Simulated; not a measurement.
# The stack of 2H-MoS2 under Nb2CCl2 MXene, upper layer turned by 180° between two gates

How do the bands of the stack of 2H-MoS2 under Nb2CCl2 MXene, upper layer turned by 180° follow a displacement field between two gates?

Calculated with an electronic-structure code; plane-wave DFT, PBE-D3(BJ), built-in PAW, in the first sound run; inputs show where later runs differ.

## (1) The starting structure

The cell holds 8 atoms: 2 S, 1 Mo, 2 Cl, 2 Nb and 1 C. Cell: a = 3.165 Å, b = 3.165 Å, c = 55.417 Å, α = 90.0°, β = 90.0°, γ = 120.0°. Regions: layer 1: 2H-MoS2, 3 atoms (2 S and 1 Mo); layer 2: Nb2CCl2 MXene, 5 atoms (2 Cl, 2 Nb and 1 C). Vacuum lies along c.

## (2) Relaxation

The starting cell is a guess, so the in-plane lattice and the atoms are relaxed first, with the slab cut off from its images along the normal.

input.yaml reads:

```yaml
crystal:
  lattice:
    - [3.165288, 0.0, 0.0]
    - [-1.582644, 2.7412198183, 0.0]
    - [0.0, 0.0, 55.4172302999]
  atoms:
    - { symbol: S, position: [0.3333333333, 0.6666666667, 0.3897704718] }
    - { symbol: Mo, position: [0.0, 0.0, 0.4192071445] }
    - { symbol: S, position: [0.3333333333, 0.6666666667, 0.4486438172] }
    - { symbol: Cl, position: [0.0, 0.0, 0.5036808514] }
    - { symbol: Nb, position: [0.6666666667, 0.3333333333, 0.5345229364] }
    - { symbol: C, position: [0.3333333333, 0.6666666667, 0.5569551898] }
    - { symbol: Nb, position: [0.0, 0.0, 0.5793874432] }
    - { symbol: Cl, position: [0.6666666667, 0.3333333333, 0.6102295282] }
  periodic: [true, true, false]
kpoints:
  mp_grid: { grid: [12, 12, 1] }
hamiltonian:
  xc: pbe
  dispersion: d3bj
scf:
  occupations: { method: fermi_dirac, width: 0.05 }
  convergence: { dr2_threshold: 1.0e-09 }
relax:
  f_tol: 0.004
  max_steps: 90
  cell: {}
output:
  write_potential: true
  write_density: true
  volumetric_format: npy
```

Launch:

```console
$ dft run input.yaml --threads 4 --pin off --max-ram 6144MiB --backend cpu --events-out ev --progress --plain --runs-dir out
```

Numbers of over 12 decimals in the logs are rounded to 6 here.

The log of the run:

```text
Warning: relax.cell: scf.convergence.dr2_threshold = 1e-9 eV is looser than the 1.62072806755e-10 eV advised for a relaxation that steers and ends on the stress (1e-10 eV for each atom of the cell: 8, times the square of relax.cell.stress_2d_tol = 0.05 N/m over 22.2 Å (the atoms' height at the walk's start and 5 Å past either face), 2.251e-2 GPa, over a crystal's default 0.05). What an SCF threshold leaves in a stress goes as its square root, and in the free energy as the threshold itself, and one threshold admits the most on a small cell: [figures from the program's tests cut] Set scf.convergence.dr2_threshold to 1.62072806755e-10 eV or tighter. [rest of the remark cut]
Engine: dft, aarch64-unknown-linux-gnu
Pseudopotentials: kind: paw
Pseudopotential: S, paw, valence charge 6, recommended cutoff 420 eV (normal), S.paw
Pseudopotential: Mo, paw, valence charge 14, recommended cutoff 420 eV (normal), Mo.paw
Pseudopotential: Cl, paw, valence charge 7, recommended cutoff 420 eV (normal), Cl.paw
Pseudopotential: Nb, paw, valence charge 13, recommended cutoff 420 eV (normal), Nb.paw
Pseudopotential: C, paw, valence charge 4, recommended cutoff 420 eV (normal), C.paw
Functional definition: PBE
  parameter kappa = 0.804
  parameter beta = 0.066725
  exchange = pbe_x(kappa = kappa, mu = beta*pi^2/3)
  correlation = pbe_c(beta = beta)
Crystal: 8 atoms, lattice volume = 480.841 Å³
Basis set: ecut = 420 eV, 9281 PW (Γ), exchange–correlation on 48×48×750 points (8 copies of the dense FFT grid, shifted against one another)
Bands: 43, of which v1, the nominal top of the filled ones, is band 35 counted from 1 (34 counted from 0)
Symmetry: 6 space group operations
Space group: P3m1 (ITA 156), of the structure as read, at distance tolerance 7.8e-5 Å
k-points: 19 of 144 (time reversal used)
Non-local potential: S, projectors of the file, l = 0: 2, l = 1: 2, l = 2: 2
Non-local potential: Mo, projectors of the file, l = 0: 3, l = 1: 2, l = 2: 2, l = 3: 1
Non-local potential: Cl, projectors of the file, l = 0: 2, l = 1: 2, l = 2: 2
Non-local potential: Nb, projectors of the file, l = 0: 3, l = 1: 2, l = 2: 2, l = 3: 1
Non-local potential: C, projectors of the file, l = 0: 2, l = 1: 2, l = 2: 1
PAW form: soft (Blöchl's): semilocal exchange-correlation on the pseudo side does not see the compensation charge
PAW one-centre angular grid: S, 110 points (default); XC on 64 Gauss nodes
PAW one-centre angular grid: Mo, 590 points (default); XC on 64 Gauss nodes
PAW one-centre angular grid: Cl, 110 points (default); XC on 64 Gauss nodes
PAW one-centre angular grid: Nb, 590 points (default); XC on 64 Gauss nodes
PAW one-centre angular grid: C, 110 points (default); XC on 64 Gauss nodes
Initial density: superposition of atomic densities (neutral atoms: chi_scale 0, normalization atom), corrected by the library's trained network
Initial wavefunctions: pseudopotential atomic-orbital guess
Functional: x = pbe(κ = 0.804, μ = 0.219515), c = pbe(β = 0.066725)
SCF iter   1: F=—  HF=-18284.520313 eV  |F-HF|=—  |Δ(HF+E_count)|=         —  Δρ=4.29e-3  dr2=7.79e-1  ethr=1.77e-3  ⟨swp⟩=12.8  Hψ=5548  notcnv=0
preconditioner: auto → LDOS  [metal: Δε(μ)=0.143 eV  Ē_g=8.199 eV  σ=0.050 eV  W_gap=0.48  n_scr=34 (ndim 8)  ℏωp=11.5 eV  f_vac=0.715  D(μ)=2.72/eV (n_scr^D=16)  β→1.0]
SCF iter   2: F=—  HF=-18284.984592 eV  |F-HF|=—  |Δ(HF+E_count)|=   4.64e-1  Δρ=1.53e-2  dr2=4.97e1  ethr=1.11e-3  ⟨swp⟩=4.5  Hψ=1849  notcnv=0  defer=13  recentre
SCF iter   3: F=—  HF=-18284.490918 eV  |F-HF|=—  |Δ(HF+E_count)|=   4.94e-1  Δρ=3.34e-3  dr2=4.73e-1  ethr=1.11e-3  ⟨swp⟩=3.8  Hψ=1499  notcnv=0  defer=3
SCF iter   4: F=—  HF=-18284.476236 eV  |F-HF|=—  |Δ(HF+E_count)|=   1.47e-2  Δρ=2.47e-3  dr2=4.33e-1  ethr=6.75e-4  ⟨swp⟩=1.8  Hψ=998  notcnv=0  defer=6
SCF iter   5: F=—  HF=-18284.456065 eV  |F-HF|=—  |Δ(HF+E_count)|=   2.02e-2  Δρ=1.60e-3  dr2=2.59e-1  ethr=6.19e-4  ⟨swp⟩=2.5  Hψ=1043  notcnv=0  defer=7
SCF iter   6: F=—  HF=-18284.450784 eV  |F-HF|=—  |Δ(HF+E_count)|=   5.28e-3  Δρ=1.06e-3  dr2=2.15e-1  ethr=3.70e-4  ⟨swp⟩=1.9  Hψ=1000  notcnv=0  defer=8
SCF iter   7: F=—  HF=-18284.445019 eV  |F-HF|=—  |Δ(HF+E_count)|=   5.76e-3  Δρ=8.47e-4  dr2=1.48e-1  ethr=3.06e-4  ⟨swp⟩=1.4  Hψ=928  notcnv=0  defer=8
SCF iter   8: F=—  HF=-18284.437871 eV  |F-HF|=—  |Δ(HF+E_count)|=   7.15e-3  Δρ=7.25e-4  dr2=8.01e-2  ethr=2.12e-4  ⟨swp⟩=2.0  Hψ=892  notcnv=0  defer=8
SCF iter   9: F=—  HF=-18284.434913 eV  |F-HF|=—  |Δ(HF+E_count)|=   2.96e-3  Δρ=4.48e-4  dr2=4.89e-2  ethr=1.14e-4  ⟨swp⟩=1.7  Hψ=948  notcnv=0  defer=7
SCF iter  10: F=—  HF=-18284.432150 eV  |F-HF|=—  |Δ(HF+E_count)|=   2.76e-3  Δρ=3.11e-4  dr2=1.56e-3  ethr=6.98e-5  ⟨swp⟩=2.7  Hψ=1094  notcnv=0  defer=6
SCF iter  11: F=—  HF=-18284.432235 eV  |F-HF|=—  |Δ(HF+E_count)|=   8.50e-5  Δρ=1.37e-4  dr2=6.75e-4  ethr=2.22e-6  ⟨swp⟩=3.3  Hψ=1582  notcnv=0  defer=3
SCF iter  12: F=—  HF=-18284.432196 eV  |F-HF|=—  |Δ(HF+E_count)|=   3.90e-5  Δρ=6.10e-5  dr2=8.75e-5  ethr=9.64e-7  ⟨swp⟩=2.7  Hψ=1231  notcnv=0  defer=3
SCF iter  13: F=—  HF=-18284.432236 eV  |F-HF|=—  |Δ(HF+E_count)|=   4.02e-5  Δρ=4.46e-5  dr2=5.50e-4  ethr=1.25e-7  ⟨swp⟩=3.1  Hψ=1584  notcnv=0  defer=3
SCF iter  14: F=—  HF=-18284.432242 eV  |F-HF|=—  |Δ(HF+E_count)|=   6.39e-6  Δρ=4.52e-5  dr2=5.38e-4  ethr=1.25e-7  ⟨swp⟩=2.5  Hψ=1238  notcnv=0  defer=3
SCF iter  15: F=—  HF=-18284.432210 eV  |F-HF|=—  |Δ(HF+E_count)|=   3.24e-5  Δρ=2.31e-5  dr2=1.57e-4  ethr=1.25e-7  ⟨swp⟩=1.5  Hψ=917  notcnv=0  defer=3
SCF iter  16: F=—  HF=-18284.432206 eV  |F-HF|=—  |Δ(HF+E_count)|=   3.41e-6  Δρ=4.91e-6  dr2=2.28e-6  ethr=1.25e-7  ⟨swp⟩=1.5  Hψ=896  notcnv=0  defer=3
SCF iter  17: F=—  HF=-18284.431869 eV  |F-HF|=—  |Δ(HF+E_count)|=   3.38e-4  Δρ=1.87e-6  dr2=5.39e-8  ethr=3.26e-9  ⟨swp⟩=2.8  Hψ=1464  notcnv=0  defer=3
SCF iter  18: F=—  HF=-18284.431869 eV  |F-HF|=—  |Δ(HF+E_count)|=   3.13e-8  Δρ=1.10e-6  dr2=3.26e-8  ethr=7.69e-11  ⟨swp⟩=3.2  Hψ=1812  notcnv=0  defer=3
SCF iter  19: F=—  HF=-18284.431869 eV  |F-HF|=—  |Δ(HF+E_count)|=   1.04e-8  Δρ=5.20e-7  dr2=9.20e-9  ethr=4.65e-11  ⟨swp⟩=2.4  Hψ=1150  notcnv=0  defer=3
SCF iter  20: F=-18284.431869 eV  HF=-18284.431869 eV  |F-HF|=9.06e-10  |Δ(HF+E_count)|=   4.44e-9  Δρ=2.23e-7  dr2=8.05e-10  ethr=1.43e-12  ⟨swp⟩=10.7  Hψ=7531  notcnv=0
SCF 1 converged in 20 iterations: F = -18284.431869 eV  dr2 = 8.05e-10
  greatest PAW one-centre occupation: 0.998 electrons in one spin orbital (limit 2), on the Mo atom at site 1 (counted from 0), in its partial waves of l = 0
[...]
relax step   4: F+E_penalty+E_count = -18285.13521024 eV  Δ(F+E_penalty+E_count) = -9.894e-3 eV  max|allowed force component| = 1.104e-1 eV/Å  Δτ_max = 0.0914 Å  P = -0.208 N/m  Ω = 503.422 Å³  energy of the carried Pulay correction = -2.028e-3 eV  fix = [c, alpha, beta]  reactions: c -0.000 N/m  (12 SCF iters, accepted)
[...]
relax step   5: F+E_penalty+E_count = -18285.13618375 eV  Δ(F+E_penalty+E_count) = -9.735e-4 eV  max|allowed force component| = 6.654e-2 eV/Å  Δτ_max = 0.0152 Å  P = -0.098 N/m  Ω = 503.170 Å³  energy of the carried Pulay correction = -2.006e-3 eV  fix = [c, alpha, beta]  reactions: c -0.000 N/m  (10 SCF iters, accepted)
[...]
relax step   6: F+E_penalty+E_count = -18285.13663974 eV  Δ(F+E_penalty+E_count) = -4.560e-4 eV  max|allowed force component| = 3.581e-2 eV/Å  Δτ_max = 0.0110 Å  P = -0.045 N/m  Ω = 503.069 Å³  energy of the carried Pulay correction = -1.997e-3 eV  fix = [c, alpha, beta]  reactions: c -0.000 N/m  (10 SCF iters, accepted)
[...]
relax step   7: F+E_penalty+E_count = -18285.13703567 eV  Δ(F+E_penalty+E_count) = -3.959e-4 eV  max|allowed force component| = 9.334e-3 eV/Å  Δτ_max = 0.0273 Å  P = +0.001 N/m  Ω = 503.029 Å³  energy of the carried Pulay correction = -1.994e-3 eV  fix = [c, alpha, beta]  reactions: c +0.000 N/m  (10 SCF iters, accepted)
[...]
relax step   8: F+E_penalty+E_count = -18285.13703683 eV  Δ(F+E_penalty+E_count) = -1.163e-6 eV  max|allowed force component| = 5.656e-3 eV/Å  Δτ_max = 0.0013 Å  P = -0.006 N/m  Ω = 503.076 Å³  energy of the carried Pulay correction = -1.998e-3 eV  fix = [c, alpha, beta]  reactions: c -0.000 N/m  (8 SCF iters, accepted)
[...]
relax step   9: F+E_penalty+E_count = -18285.13703835 eV  Δ(F+E_penalty+E_count) = -1.524e-6 eV  max|allowed force component| = 7.114e-4 eV/Å  Δτ_max = 0.0005 Å  P = +0.001 N/m  Ω = 503.076 Å³  energy of the carried Pulay correction = -1.998e-3 eV  fix = [c, alpha, beta]  reactions: c +0.000 N/m  (7 SCF iters, accepted)
Initial wavefunctions: pseudopotential atomic-orbital guess (no wavefunctions were taken with the density)
iter 1 solved again at ethr=1.35e-7 eV; its pass at ethr=3.10e-3 eV (dr2=9.42e-5 eV) is discarded
SCF iter   1: F=—  HF=-18285.139531 eV  |F-HF|=—  |Δ(HF+E_count)|=         —  Δρ=6.08e-5  dr2=2.62e-6  ethr=1.35e-7  ⟨swp⟩=6.6  Hψ=9789  notcnv=0
SCF iter   2: F=—  HF=-18285.139514 eV  |F-HF|=—  |Δ(HF+E_count)|=   1.72e-5  Δρ=1.97e-5  dr2=2.68e-6  ethr=3.75e-9  ⟨swp⟩=3.7  Hψ=2014  notcnv=0
SCF iter   3: F=—  HF=-18285.139506 eV  |F-HF|=—  |Δ(HF+E_count)|=   7.64e-6  Δρ=9.42e-6  dr2=7.19e-7  ethr=3.75e-9  ⟨swp⟩=2.6  Hψ=1254  notcnv=0
SCF iter   4: F=—  HF=-18285.139512 eV  |F-HF|=—  |Δ(HF+E_count)|=   5.74e-6  Δρ=4.01e-6  dr2=3.80e-7  ethr=1.03e-9  ⟨swp⟩=3.1  Hψ=1498  notcnv=0
SCF iter   5: F=—  HF=-18285.139512 eV  |F-HF|=—  |Δ(HF+E_count)|=   7.66e-7  Δρ=1.05e-6  dr2=4.87e-9  ethr=5.43e-10  ⟨swp⟩=2.8  Hψ=1223  notcnv=0
SCF iter   6: F=—  HF=-18285.139513 eV  |F-HF|=—  |Δ(HF+E_count)|=   4.82e-7  Δρ=5.55e-7  dr2=3.44e-9  ethr=6.96e-12  ⟨swp⟩=4.1  Hψ=2159  notcnv=0
SCF iter   7: F=-18285.139513 eV  HF=-18285.139513 eV  |F-HF|=1.10e-8  |Δ(HF+E_count)|=   8.07e-8  Δρ=2.27e-7  dr2=1.41e-10  ethr=1.43e-12  ⟨swp⟩=13.8  Hψ=7663  notcnv=0
SCF 10 converged in 7 iterations: F = -18285.139513 eV  dr2 = 1.41e-10
relax step  10: F+E_penalty+E_count = -18285.13951296 eV  Δ(F+E_penalty+E_count) = -2.475e-3 eV  max|allowed force component| = 7.270e-4 eV/Å  Δτ_max = 0.0000 Å  P = +0.036 N/m  Ω = 503.076 Å³  fix = [c, alpha, beta]  reactions: c +0.000 N/m  stress off target by 3.58e-2 N/m on what of the cell is left free  SCF on the basis re-selected at this cell (its energy is not comparable with the rows above)  (7 SCF iters)
basis re-selected at this cell: Δ(F+E_penalty+E_count) = -2.475e-3 eV, ΔP = +0.035 N/m vs the last step (what re-selecting the basis moved, of the pressure what is left beyond the Pulay correction that the steps carried, after the strain that the cell walked since its last selection, with what the two solves' SCF thresholds leave and, on support functions, any second-order correction that the steps lacked; it is no m [...]
WARN: The input density's exchange-correlation potential varies sharply where the density is thin. Do not read a vacuum level from v_tot or v_xc, or from such a field of the output density. On a cell that repeats whose density bears no net charge and no dipole along the vacuum's axis use v_es (v_loc + v_h of the components); under efield.dipole_correction with no amplitude use v_es + v_field, which holds any external [...]
SCF converged after 7 iterations
Free energy (F): -18285.139513 eV
Harris-Foulkes:  -18285.139513 eV  (|F-HF|=1.10e-8)
Internal energy: -18285.129715 eV  (E = F + TS)
E sigma→0 (E₀):  -18285.134614 eV
Entropy (-TS):   -0.009798 eV (-1.225 meV/atom)
Fermi energy:    -4.356177 eV
--- Per-component energies (eV) ---
  E_band       = -1567.198044
  E_kinetic    = 1861.386032
  E_local      = -458361.109022  (includes V_loc(G=0)·N_el)
  E_nonlocal   = 521.114240
  E_hartree    = 227958.457348
  E_xc         = -994.572459
  E_vxc        = -1138.281346  (∫ρ·V_xc dr)
  E_paw        = -11965.111395  (= ΣΔE_a)
  E_vpaw       = -367.224202  (= ΣTr[D̂ρ^β])
  E_aug_tail   = 0.000243  (compensation charges beyond the density's cutoff)
  E_ewald      = 222697.629599
  E_disp       = -2.924301  (pairwise vdW)
  E_smearing   = -0.009798  (= −TS)
  E_closure    = -0.000000  (closes the sum)
  Σ components = -18285.139513   (vs F -18285.139513, Δ=0.00e0)
--- Forces (eV/Å), atoms counted from 1 ---
  atom   1  S      0.00000000     0.00000000     0.00024930
  atom   2  Mo    -0.00000000     0.00000000    -0.00003088
  atom   3  S      0.00000000     0.00000000    -0.00012908
  atom   4  Cl     0.00000000     0.00000000    -0.00006833
  atom   5  Nb     0.00000000     0.00000000     0.00020431
  atom   6  C      0.00000000     0.00000000     0.00072722
  atom   7  Nb     0.00000000     0.00000000    -0.00043155
  atom   8  Cl     0.00000000     0.00000000    -0.00051913
  max |Σ_I F_I| component: 1.85e-6 eV/Å
--- 2D stress c σ (N/m, compression-positive) ---
        0.035818       0.000000      -0.000000
       -0.000000       0.035818      -0.000000
       -0.000000      -0.000000       0.000000
  P = ½ c Tr σ = 0.0358 N/m
--- Band table (eV; the first three rows and the last of 19) ---
  k-point 0: bands = [... 31 lower, -7.1847, -5.9567, -5.9567, -5.5232, -5.0562, -3.4356, -3.4356, -3.1425, ... 4 higher]
  k-point 1: bands = [... 31 lower, -6.8429, -6.0712, -5.7688, -5.6103, -4.9957, -3.6232, -3.4146, -3.2585, ... 4 higher]
  k-point 2: bands = [... 31 lower, -6.7533, -6.5184, -5.9190, -5.3278, -4.8385, -3.8198, -3.3759, -3.3361, ... 4 higher]
  k-point 18: bands = [... 31 lower, -7.7984, -5.8374, -5.2345, -4.7960, -4.7844, -4.3407, -2.8844, -2.6447, ... 4 higher]
  the weakly bound empty levels are not read free of the cell's end (no_gap_told)
--- Relaxed structure (9 steps of the walk, 9 accepted, 1 SCFs on fresh bases) ---
  F+E_penalty+E_count = -18285.13951296 eV   max|allowed force component| = 7.270e-4 eV/Å   (the final SCF, on the basis selected at the relaxed cell)
  cell:  # Å, volume = 503.0758 Å³
    - [3.237643, 0, 0]
    - [-1.618822, 2.803881, 0]
    - [0, 0, 55.4172302999]
  atoms:
    - { symbol: S, position: [0.333333, 0.666667, 0.393389] }
    - { symbol: Mo, position: [-1.8503717076816733e-17, -3.238150488543904e-17, 0.421166] }
    - { symbol: S, position: [0.333333, 0.666667, 0.448886] }
    - { symbol: Cl, position: [-1.8503717076816635e-17, -3.238150488543885e-17, 0.503299] }
    - { symbol: Nb, position: [0.666667, 0.333333, 0.535858] }
    - { symbol: C, position: [0.333333, 0.666667, 0.555777] }
    - { symbol: Nb, position: [-1.850371707681663e-17, -3.238150488543884e-17, 0.575583] }
    - { symbol: Cl, position: [0.666667, 0.333333, 0.608439] }
```

It took 2.8 min on 4 threads of Arm Neoverse V1, shared host; peak memory 1.1 GiB; 11 min of CPU time.

This run has no spin polarisation, although Mo can carry a moment.

Relaxation path:

```
step  energy less that of the first step (eV)  largest force component (eV/Å)  volume (Å³)
   1                                   0.0000                          3.7150       480.84
   2                                  -0.5885                          1.9704       498.08
   3                                  -0.6934                          0.5201       501.34
   4                                  -0.7033                          0.1104       503.42
   5                                  -0.7043                          0.0665       503.17
   6                                  -0.7048                          0.0358       503.07
   7                                  -0.7052                          0.0093       503.03
   8                                  -0.7052                          0.0057       503.08
   9                                  -0.7052                          0.0007       503.08
 10*                                  -0.7076                          0.0007       503.08
```

Relaxation steps marked * repeat the geometry before them on a plane-wave basis chosen anew for their cell, so energy and pressure can jump there.

The run keeps the 6 symmetry operations that it works with, so distortions that break them were not tested.

```
cell as run  before  after  change
      a (Å)   3.165  3.238  +2.3 %
      b (Å)   3.165  3.238  +2.3 %
```

The atoms that moved most (Å, along periodic axes as changes of fractional coordinates times the final cell, across vacuum about the mean position):

```csv
atom,dx,dy,dz,length
Nb7,0.000,0.000,-0.211,0.211
S1,0.000,0.000,0.201,0.201
Mo2,0.000,0.000,0.109,0.109
Cl8,0.000,0.000,-0.099,0.099
Nb5,0.000,0.000,0.074,0.074
C6,0.000,0.000,-0.065,0.065
Cl4,0.000,0.000,-0.021,0.021
S3,0.000,0.000,0.013,0.013
```

Final coordinates:

```cif
data_structure
_symmetry_space_group_name_H-M 'P 1'
_symmetry_Int_Tables_number 1
_cell_length_a 3.2376
_cell_length_b 3.2376
_cell_length_c 55.4172
_cell_angle_alpha 90.000
_cell_angle_beta 90.000
_cell_angle_gamma 120.000
_cell_volume 503.08
loop_
_atom_site_label
_atom_site_type_symbol
_atom_site_fract_x
_atom_site_fract_y
_atom_site_fract_z
_atom_site_occupancy
S1 S 0.33333 0.66667 0.39339 1
Mo2 Mo 0.00000 0.00000 0.42117 1
S3 S 0.33333 0.66667 0.44889 1
Cl4 Cl 0.00000 0.00000 0.50330 1
Nb5 Nb 0.66667 0.33333 0.53586 1
C6 C 0.33333 0.66667 0.55578 1
Nb7 Nb 0.00000 0.00000 0.57558 1
Cl8 Cl 0.66667 0.33333 0.60844 1
```

Numbers from this step:

* energy at zero smearing: -18285.1346 eV

The lattice constant a goes from 3.165 to 3.238 Å.

[end of part 1 of 3]

[Logs are printed without paths, hosts, clocks, repeated set-up lines and the standing remarks that a program may print on its own settings, such as how far it seeks lower states.]

[Hosts, paths, dates, database ids (printed as entryN), source tags and the programs' standing remarks are cut or masked in the printed files.]

[Maps of the electrostatic potential energy from the program leave out the sawtooth potential of an applied field or a dipole correction, so their vacuum need not be flat; planar profiles and work functions include it.]
